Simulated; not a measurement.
# From contact to tunnelling in a linear Sn-Te chain, part 2 of 5

Aim: how does the conductance of a linear Sn-Te chain fall as one bond is opened?

DFT PBE, plane waves, PAW; relaxation of a chain's period (the session's first sound run).

So far. Step 2 (The relaxed wire): The cell's length comes to 5.632 Å with an absolute moment of 0.54 μB a cell.

**3. The perfect wire**

This step: DFT PBE, plane waves, PAW; channels and complex bands of a perfect chain.

At the relaxed period the Bloch states of the perfect chain are found at each energy: those that move forward count the open channels, and those that decay describe how a disturbance dies away inside the wire itself. An energy step of 0.035 eV is under the 0.039 eV that the program asks for its thermal average at 300 K.

input.yaml reads:

```yaml
crystal:
  lattice:
    - [7.5, 0.0, 0.0]
    - [0.0, 7.5, 0.0]
    - [0.0, 0.0, 5.6324863838]
  atoms:
    - { symbol: Sn, position: [0.5, 0.5, 0.0], spin: 0.15 }
    - { symbol: Te, position: [0.5, 0.5, 0.5] }
magnetization:
  spin_polarized: true
kpoints:
  mp_grid: { grid: [1, 1, 15] }
scf:
  occupations: { method: fermi_dirac, width: 0.05 }
hamiltonian:
  xc: pbe
output:
  transmission:
    e_range: [-2, 2]
    de: 0.035
    kmesh: [1, 1]
    reduced_basis: true
    leads: [[0, 0]]
```

Run with:

```console
$ dft run input.yaml --threads 4 --pin off --max-ram 8192MiB --backend cpu --events-out ev --progress --plain --runs-dir out
```

Numbers of over 12 decimals in the logs are rounded to 6 here.

Log:

```text
[...]
Crystal: 2 atoms, lattice volume = 316.827 Å³
Basis set: ecut = 420 eV, 6211 PW (Γ)
Bands: 20, of which v1, the nominal top of the filled ones, is band 15 counted from 1 (14 counted from 0)
Symmetry: 16 space group operations
[...]
k-points: 8 of 15
[...]
Starting moments: Σ|m| = 0.15 μB on 1 of 2 sites
[...]
SCF iter   1: F=—  HF=-13003.159669 eV  |F-HF|=—  |Δ(HF+E_count)|=         —  Δρ=6.36e-3 (↑6.36e-3 ↓5.87e-3)  dr2=1.71e0  dr2_m=1.35e-2  M=0.059 μB ∫|m|=0.062 μB  β_m=0.30  ethr=3.10e-3  ⟨swp⟩=8.1  Hψ=1804  notcnv=0
[...]
SCF iter  22: F=-13002.721022 eV  HF=-13002.721022 eV  |F-HF|=7.28e-12  |Δ(HF+E_count)|=  2.26e-10  Δρ=4.38e-8 (↑4.38e-8 ↓3.52e-8)  dr2=7.02e-12  dr2_m=3.79e-12  M=0.434 μB ∫|m|=0.534 μB  ethr=1.00e-12  ⟨swp⟩=3.5  Hψ=780  notcnv=0
SCF 1 converged in 22 iterations: F = -13002.721022 eV  dr2 = 7.02e-12
[...]
transmission: 14 of 84 steps passed
transmission: 21 of 84 steps passed
[...]
transmission: 84 of 84 steps passed
SCF converged after 22 iterations
Magnetization: 0.4343 μB (15.2172 up, 14.7828 down)
Absolute magnetization: 0.5379 μB (∫|ρ↑−ρ↓|, with the PAW one-centre terms)
[...]
Per-site moments (μB) at R_I (Å): [(0.145643, 1.161700), (-0.014007, 1.161700)]
Free energy (F): -13002.721022 eV
[...]
Internal energy: -13002.701846 eV  (E = F + TS)
E sigma→0 (E₀):  -13002.711434 eV
Entropy (-TS):   -0.019176 eV (-9.588 meV/atom)
Fermi energy:    -1.505660 eV
[...]
--- Band table (eV; the first three rows and the last of 16) ---
  k-point 0 ↑: bands = [... 11 lower, -7.2978, -5.7448, -3.5637, -3.5637, -0.0558, -0.0558, 1.2696, 2.6672, ... 1 higher]
  k-point 1 ↑: bands = [... 11 lower, -7.5109, -5.4742, -3.5441, -3.5441, -0.1296, -0.1296, 1.2904, 2.6878, ... 1 higher]
  k-point 2 ↑: bands = [... 11 lower, -7.9318, -4.8801, -3.4857, -3.4857, -0.3293, -0.3293, 1.3525, 2.7495, ... 1 higher]
  k-point 7 ↓: bands = [... 11 lower, -9.1674, -2.8843, -2.8843, -1.2694, -1.2694, -0.6782, 0.8681, 2.3667, ... 1 higher]
--- Transmission ---
  basis      : 497 plane waves across, 7 finite elements along
  points     : 1, standing for a mesh of 1 x 1
  filling    : by the input's occupations and mesh, since the crystals that have channels conduct as metals do. If one of these is a semiconductor, that mesh has misplaced its level
  energies   : 115 from -2.000000 to 1.990000 eV about the Fermi level, 0.035000 eV apart; the leads are filled to 0.000000 eV, and channels, transmission and decay are at -0.005000 eV
  crystal 0  : Sn1Te1, at the sites [0, 0], period 5.6325 Å: whole cells are its period
    offset         : up to 0.0000 Å between an atom of the period and one for which it stands
    filled         : 8.0 meV under the level at which it is neutral
    channels       : 3.000000e0 up, 1.000000e0 down
    conductance    : 2.7530e14 S/m² at 300 K; may be off by some 0.0 % by where its bands' edges are placed, 0.0 % from the distance to neutral
```

It took 29 s on 4 threads of Arm Neoverse V1, shared host; peak memory 0.6 GiB.

The column dr2 measures how far the density is from self-consistency, as an energy; F and HF (Harris–Foulkes) agree once it is small.

This step gave:

- channels at the energy nearest the Fermi level, spin up: 3
- channels at the energy nearest the Fermi level, spin down: 1
- conductance of the lead as this run defines it: 1.999 G₀
- band gap: 0 eV

Table of open channels of the lead by energy, zero at the Fermi level:

```tsv
energy (eV)	spin up	spin down
-2.000	3	1
-1.790	3	3
-1.615	3	3
-1.405	3	3
-1.195	1	1
-0.985	1	1
-0.810	1	1
-0.600	1	1
-0.390	1	1
-0.215	1	1
-0.005	3	1
0.205	3	1
0.415	3	3
0.590	3	3
0.800	3	3
1.010	2	2
1.185	2	2
1.395	2	2
1.605	0	2
1.815	0	0
```

Spin up; the slowest values at each energy, most degenerate partners merged, listed up to 1.5 1/Å. Im kz of the slowest decaying states against energy, zero at the Fermi level:

```tsv
energy (eV)	decay 1 (Å⁻¹)	decay 2 (Å⁻¹)	decay 3 (Å⁻¹)	decay 4 (Å⁻¹)
-2.0000	1.13	1.29	1.42	1.43
-1.7550	1.10	1.26	1.40	1.41
-1.5100	1.07	1.23	1.38	1.38
-1.2650	0.0787	1.04	1.21	1.36
-0.9850	0.137	1.01	1.18	1.33
-0.7400	0.142	0.972	1.15	1.31
-0.4950	0.123	0.937	1.12	1.28
-0.2500	0.0685	0.901	1.09	1.25
-0.0050	0.864	1.06	1.23	1.24
0.2400	0.824	1.03	1.20	1.21
0.4850	0.783	0.994	1.17	1.19
0.7650	0.734	0.956	1.14	1.16
1.0100	0.0284	0.687	0.921	1.11
1.2550	0.0407	0.638	0.884	1.07
1.5000	0.0426	0.0599	0.584	0.846
1.7450	0.0361	0.139	0.525	0.807
```

Spin down; the slowest values at each energy, most degenerate partners merged, listed up to 1.5 1/Å. Im kz of the slowest decaying states against energy, zero at the Fermi level:

```tsv
energy (eV)	decay 1 (Å⁻¹)	decay 2 (Å⁻¹)	decay 3 (Å⁻¹)	decay 4 (Å⁻¹)
-2.000	0.0937	1.15	1.30	1.43
-1.790	1.12	1.28	1.41	1.42
-1.615	1.10	1.26	1.40	1.41
-1.405	1.07	1.23	1.38	1.39
-1.195	0.133	1.05	1.21	1.36
-0.985	0.173	1.02	1.19	1.34
-0.810	0.187	0.994	1.17	1.32
-0.600	0.189	0.965	1.14	1.30
-0.390	0.178	0.936	1.12	1.28
-0.215	0.160	0.910	1.10	1.26
-0.005	0.122	0.878	1.07	1.24
0.205	0.0310	0.845	1.05	1.22
0.415	0.811	1.02	1.19	1.20
0.590	0.781	0.995	1.17	1.19
0.800	0.744	0.966	1.15	1.16
1.010	0.00635	0.705	0.937	1.12
1.185	0.0321	0.671	0.912	1.10
1.395	0.0419	0.628	0.880	1.07
1.605	0.0444	0.581	0.848	1.05
1.815	0.0412	0.0724	0.530	0.814
```

By hand: the program gives 2.7530 × 10^14 S/m² over the cell's cross-section of 56.25 Å² = 5.625 × 10^-19 m², so one cell conducts 1.549 × 10^-4 S. Divided by G0 = 2e²/h = 7.748 × 10^-5 S this is 2.00 G0, a resistance of 6.46 kΩ.

At the computed energy nearest the Fermi level there are 3 spin-up and 1 spin-down channels, and the thermal average gives 2.00 G₀.

**4. The open system, stretch of the bond -0.2 Å**

This step: DFT PBE, plane waves, PAW; transmission of a junction in a chain.

System of this step: linear Sn-Te chain. The cell holds 12 atoms: 6 Sn and 6 Te. Cell: a = 7.500 Å, b = 7.500 Å, c = 33.595 Å, α = 90.0°, β = 90.0°, γ = 90.0°. Vacuum lies along a and b. The structure's axis is c.

The cell is now read as a scatterer between two semi-infinite leads, named by two sites one period apart. The scattering states in its self-consistent potential are matched to the leads' states at each energy. One point across is taken, as for a wire in vacuum.

input.yaml reads:

```yaml
crystal:
  lattice:
    - [7.5, 0.0, 0.0]
    - [0.0, 7.5, 0.0]
    - [0.0, 0.0, 33.5949183028]
  atoms:
    - { symbol: Sn, position: [0.5, 0.5, 0.0], spin: 0.15 }
    - { symbol: Te, position: [0.5, 0.5, 0.08382944] }
    - { symbol: Sn, position: [0.5, 0.5, 0.16765888], spin: 0.15 }
    - { symbol: Te, position: [0.5, 0.5, 0.25148832] }
    - { symbol: Sn, position: [0.5, 0.5, 0.33531776], spin: 0.15 }
    - { symbol: Te, position: [0.5, 0.5, 0.419147201] }
    - { symbol: Sn, position: [0.5, 0.5, 0.497023359], spin: 0.15 }
    - { symbol: Te, position: [0.5, 0.5, 0.580852799] }
    - { symbol: Sn, position: [0.5, 0.5, 0.66468224], spin: 0.15 }
    - { symbol: Te, position: [0.5, 0.5, 0.74851168] }
    - { symbol: Sn, position: [0.5, 0.5, 0.83234112], spin: 0.15 }
    - { symbol: Te, position: [0.5, 0.5, 0.91617056] }
magnetization:
  spin_polarized: true
kpoints:
  mp_grid: { grid: [1, 1, 4] }
scf:
  occupations: { method: fermi_dirac, width: 0.05 }
hamiltonian:
  xc: pbe
output:
  transmission:
    e_range: [-2, 2]
    de: 0.035
    kmesh: [1, 1]
    reduced_basis: true
    leads: [[10, 0]]
  dos: { projected: true, e_range: [-4, 3] }
  write_potential: true
  write_density: true
  volumetric_format: npy
```

Log:

```text
[...]
Crystal: 12 atoms, lattice volume = 1889.714 Å³
Basis set: ecut = 420 eV, 36993 PW (Γ)
Bands: 109, of which v1, the nominal top of the filled ones, is band 90 counted from 1 (89 counted from 0)
Symmetry: 8 space group operations
[...]
k-points: 3 of 4 (time reversal used)
[...]
Starting moments: Σ|m| = 0.9 μB on 6 of 12 sites
[...]
SCF iter   1: F=—  HF=-78018.732834 eV  |F-HF|=—  |Δ(HF+E_count)|=         —  Δρ=6.36e-3 (↑6.36e-3 ↓5.83e-3)  dr2=9.92e0  dr2_m=8.05e-2  M=0.335 μB ∫|m|=0.358 μB  β_m=0.30  ethr=3.10e-3  ⟨swp⟩=6.2  Hψ=2462  notcnv=0
[...]
SCF iter  24: F=-78016.289516 eV  HF=-78016.289516 eV  |F-HF|=6.50e-9  |Δ(HF+E_count)|=  2.33e-10  Δρ=1.67e-7 (↑1.67e-7 ↓1.54e-7)  dr2=7.37e-9  dr2_m=1.32e-10  M=2.447 μB ∫|m|=3.230 μB  ethr=1.56e-11  ⟨swp⟩=4.0  Hψ=1506  notcnv=0
SCF 1 converged in 24 iterations: F = -78016.289516 eV  dr2 = 7.37e-9
[...]
transmission: 84 of 504 steps passed
transmission: 126 of 504 steps passed
[...]
transmission: 504 of 504 steps passed
WARN: The output density's exchange-correlation potential varies sharply where the density is thin. Do not read a vacuum level from v_tot or v_xc, or from such a field of the output density. On a cell that repeats whose density bears no net charge and no dipole along the vacuum's axis use v_es (v_loc + v_h of the components); under efield.dipole_correction with no amplitude use v_es + v_field, which holds any externa [...]
SCF converged after 24 iterations
Magnetization: 2.4470 μB (91.2235 up, 88.7765 down)
Absolute magnetization: 3.2519 μB (∫|ρ↑−ρ↓|, with the PAW one-centre terms)
[...]
Per-site moments (μB) at R_I (Å): [(0.134160, 1.161700), (-0.036763, 1.161700), (0.142814, 1.161700), (-0.045628, 1.161700), (0.178857, 1.161700), (-0.030066, 1.079200), (0.099028, 1.079200), (-0.035438, 1.161700), (0.130756, 1.161700), (-0.038897, 1.161700), (0.135851, 1.161700), (-0.038005, 1.161700)]
Free energy (F): -78016.289516 eV
[...]
Internal energy: -78016.213699 eV  (E = F + TS)
E sigma→0 (E₀):  -78016.251608 eV
Entropy (-TS):   -0.075817 eV (-6.318 meV/atom)
Fermi energy:    -1.462785 eV
[...]
--- Band table (eV; the first three rows and the last of 6) ---
  k-point 0 ↑: bands = [... 86 lower, -2.8550, -2.5019, -2.3861, -1.6642, -1.6642, -1.2407, -1.2407, -1.1758, ... 15 higher]
  k-point 1 ↑: bands = [... 86 lower, -2.8772, -2.8772, -1.8865, -1.6290, -1.6290, -1.3846, -1.3846, -1.0149, ... 15 higher]
  k-point 2 ↑: bands = [... 86 lower, -2.9192, -2.9192, -1.5465, -1.5465, -1.5119, -1.5119, -1.3885, -1.2726, ... 15 higher]
  k-point 2 ↓: bands = [... 86 lower, -2.9305, -2.9305, -1.2658, -1.1631, -1.1631, -1.1545, -1.1452, -1.1452, ... 15 higher]
--- Transmission ---
  basis      : 497 plane waves across, 42 finite elements along
  points     : 1, standing for a mesh of 1 x 1
[...]
crystal 0  : Te1Sn1, at the sites [10, 0], period 5.6325 Å, over 33.79 Å; its Hamiltonian steps by up to 43.5 meV: too much for a lead, lay more layers or, if its atoms are ordered, name the step of that order
[...]
filled         : 15.3 meV over the level at which it is neutral
    channels       : 3.000000e0 up, 1.000000e0 down
[...]
junction   : crystal 0 to crystal 0, 1.41 to 29.37 Å
    transmission   : 2.873299e0 up, 9.755613e-1 down
    error estimate : 1.031647e-3 up, 6.261219e-5 down from the reduction of the transverse basis, at the most 2.380267e-3 at 0.275000 eV
    conductance    : 2.6482e14 S/m² at 300 K (2.6474e14 on every other energy)
    error estimate : 0.0 % from the energy spacing and 0.0 % from band edges of the leads and from resonances (wavevectors taken as independent; lower de), 0.0 % from the reduction of the transverse basis, 0.5 % from the steps of its leads' Hamiltonians or their offsets (lay more layers), 0.0 % from the distance to neutral
    resistance     : 1.3755e-4 Ω µm² beyond half of each lead's own
```

Elapsed: 3.1 min, on 4 threads; peak memory 3.8 GiB; 11 min of CPU time.

Numbers from this step:

```
energy at zero smearing                                       : -78016.2516 eV
total moment                                                  : 2.447 μB
absolute moment                                               : 3.252 μB
transmission at the energy nearest the Fermi level, spin up   : 2.873
transmission at the energy nearest the Fermi level, spin down : 0.9756
step of the lead's Hamiltonian                                : 43.5 meV
conductance of the lead as this run defines it                : 2.000 G₀
conductance of the junction                                   : 1.923 G₀
```

The transmission by energy, zero at the Fermi level:

```tsv
energy (eV)	spin up	spin down
-2.000	1.55	1.06
-1.790	2.28	2.01
-1.615	2.48	2.27
-1.510	2.55	2.34
-1.405	2.31	0.972
-1.195	0.973	0.972
-0.985	0.973	0.972
-0.810	0.974	0.973
-0.600	0.974	0.974
-0.390	0.974	0.975
-0.215	0.974	0.975
-0.075	2.88	0.976
-0.005	2.87	0.976
0.205	2.83	2.78
0.415	2.82	2.97
0.590	2.82	2.94
0.800	2.71	2.87
1.010	1.86	1.93
1.185	1.82	1.91
1.395	1.26	1.87
1.605	0	1.57
1.815	0	0
```

The open channels of the lead by energy, zero at the Fermi level:

```tsv
energy (eV)	spin up	spin down
-2.000	3	3
-1.790	3	3
-1.615	3	3
-1.405	3	1
-1.195	1	1
-0.985	1	1
-0.810	1	1
-0.600	1	1
-0.390	1	1
-0.215	1	1
-0.005	3	1
0.205	3	3
0.415	3	3
0.590	3	3
0.800	3	3
1.010	2	2
1.185	2	2
1.395	2	2
1.605	0	2
1.815	0	0
```

Projected DOS an atom over height of the atomic layer and energy from the Fermi level. Layers: Sn Te Sn Te Sn Te Sn Te Sn Te Sn Te (hydrogen named only where alone); broadened by a Gaussian of 0.15 eV, since few k-points sample the long cell.

Values in states/eV, 22 rows by 12 columns, each cell a mean:
```
1.66 0.70 1.52 0.58 1.37 0.74 1.76 0.65 1.40 0.64 1.61 0.71
1.47 0.71 1.68 0.55 1.09 0.56 1.38 0.55 1.40 0.69 1.60 0.65
1.35 0.67 1.73 0.71 1.27 0.58 1.28 0.68 1.63 0.80 1.50 0.67
1.72 0.52 1.69 0.62 1.61 0.50 1.42 0.64 1.81 0.65 1.49 0.61
2.19 0.34 1.88 0.45 2.09 0.38 1.82 0.52 2.21 0.47 1.99 0.45
1.76 0.40 1.52 0.39 1.91 0.28 1.51 0.36 1.85 0.30 2.04 0.34
1.20 0.29 1.22 0.26 1.54 0.18 1.10 0.20 1.18 0.18 1.29 0.23
0.47 0.23 0.53 0.18 0.65 0.15 0.47 0.19 0.46 0.15 0.46 0.19
0.15 0.22 0.16 0.14 0.18 0.13 0.15 0.21 0.15 0.12 0.16 0.16
0.11 0.17 0.11 0.14 0.12 0.12 0.11 0.15 0.12 0.14 0.12 0.15
0.15 0.63 0.15 0.58 0.16 0.27 0.14 0.47 0.15 0.63 0.14 0.67
0.39 3.02 0.34 2.79 0.44 1.08 0.32 2.83 0.33 2.66 0.38 2.74
0.87 3.66 0.92 4.73 0.70 1.68 0.46 4.59 0.89 3.45 0.78 3.71
1.49 3.86 1.60 3.68 0.81 2.39 0.74 3.09 1.55 4.10 1.43 3.89
1.02 2.03 0.85 1.47 1.06 5.04 1.67 1.78 0.96 2.48 1.13 2.28
0.23 0.34 0.25 0.46 0.62 2.76 1.01 0.74 0.31 0.45 0.27 0.36
0.16 0.19 0.20 0.26 0.22 0.38 0.24 0.21 0.19 0.25 0.19 0.15
0.14 0.16 0.16 0.20 0.15 0.12 0.13 0.14 0.16 0.20 0.16 0.14
0.19 0.21 0.16 0.13 0.15 0.18 0.16 0.17 0.15 0.13 0.16 0.23
0.24 0.28 0.21 0.18 0.19 0.20 0.19 0.19 0.18 0.18 0.21 0.30
0.24 0.30 0.21 0.21 0.17 0.15 0.16 0.15 0.17 0.20 0.21 0.30
0.16 0.18 0.15 0.18 0.16 0.19 0.17 0.21 0.17 0.19 0.16 0.19
```
Columns: height of the atomic layer (Å) from 0 to 30.8; rows upwards: energy from the Fermi level (eV) from -3.98 to 1.47.

Site moment by atom:

```tsv
atom	site moment (μB)
Sn1	0.134
Te2	-0.037
Sn3	0.143
Te4	-0.046
Sn5	0.179
Te6	-0.030
Sn7	0.099
Te8	-0.035
Sn9	0.131
Te10	-0.039
Sn11	0.136
Te12	-0.038
```

By hand: the program gives 2.6482 × 10^14 S/m² over the cell's cross-section of 56.25 Å² = 5.625 × 10^-19 m², so one cell conducts 1.490 × 10^-4 S. Divided by G0 = 2e²/h = 7.748 × 10^-5 S this is 1.92 G0, a resistance of 6.71 kΩ.

The conductance is 1.92 G₀, with 3 spin-up and 1 spin-down channels open in the lead. The lead's Hamiltonian steps by 43.5 meV, which the program calls too much for a lead.

(Continued in part 3 of 5.)

[Logs are printed without paths, hosts, clocks, repeated set-up lines and the standing remarks that a program may print on its own settings, such as how far it seeks lower states.]

[Hosts, paths, dates, database ids (printed as entryN), source tags and the programs' standing remarks are cut or masked in the printed files.]
